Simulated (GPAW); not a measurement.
Some values are withheld and marked by numbers in brackets.

## 2H-TaSe2 monolayer in an electric field

The cell holds 3 atoms: 2 Se and 1 Ta. Its edges and angles: a = 3.475 Å, b = 3.475 Å, c = 19.348 Å, α = 90.0°, β = 90.0°, γ = 120.0°. Vacuum lies along c.

```yaml
method: GPAW, PAW setups; slab in vacuum (and 2 further levels or steps)
program: GPAW 26.7.0
settings_of_one_run: mode pw, cutoff 400 eV, PBE, k mesh (9, 9), fermi-dirac smearing, smearing width 0.05 eV, nbands 160, dipole on, probe 5.8 Å, vac 8 Å
cost: 9 runs, 7.9 min in all on 1 thread of AMD EPYC 9B14 (Zen 4), shared host (the runs of this entry)
notes: The cell holds an odd number of electrons, so without spin polarisation it must come out metallic and without a moment, whatever its true state. The layer’s cell and atoms come from the relaxation; spin-orbit coupling and temperature are left out.
work_function_both_faces: 5.39 eV
dipole_along_the_normal: 2.8e-4 e Å, near the numerical noise
induced_dipole_per_field: [1]
out_of_plane_polarisability_per_area_alpha_eps_0_a: 5.57 Å
```

**Question.** What are the withheld values?

[1] induced dipole per field (2H-TaSe2 monolayer): 0.322 e Å per V/Å. The field induces 0.322 e Å per V/Å, a polarisable thickness α/(ε0 A) of 5.57 Å beside 3.35 Å between the outermost nuclei. A perfect conductor would give the distance between its two image planes; a dielectric of thickness t gives t(1 - 1/ε).

[Logs are printed without paths, hosts, clocks, repeated set-up lines and the standing remarks that a program may print on its own settings, such as how far it seeks lower states.]

[Hosts, paths, dates, database ids (printed as entryN), source tags and the programs' standing remarks are cut or masked in the printed files.]
